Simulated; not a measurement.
Computed results, one entry a study.

Y2B, from a guessed structure to a relaxed one. Symmetry: R-3m, No. 166, trigonal system. The conventional cell has a = 3.748 Å, b = 3.748 Å, c = 18.910 Å, α = 90.00°, β = 90.00°, γ = 120.00°. Nearest to Y lie 3 B at 2.59 Å. Nearest to B lie 6 Y at 2.59 Å. Farther neighbours are not listed. The calculation used DFT, PBE, plane-wave PAW, files of the set soft_1, scalar-relativistic, no spin, cell and ions relaxed at zero pressure; PAW set soft_1, with cutoff 420 eV, 9×9×9 k-mesh, Fermi-Dirac occupations, smearing width 0.05 eV, PAW set soft 1. The space group, relaxed is R-3m, the conventional cell is a = 3.748, b = 3.748, c = 18.910 Å; α = 90.0°, β = 90.0°, γ = 120.0° and the volume per atom is 25.56 Å³ (guess 21.77). It took 1 run, 11 s in all on 4 threads of Arm Neoverse V2, shared host (the runs of this entry). Y2B relaxes to R-3m with a = 3.748, b = 3.748 and c = 18.910 Å. The guessed volume was 15 % too small.

[Hosts, paths, dates, database ids (printed as entryN), source tags and the programs' standing remarks are cut or masked in the printed files.]
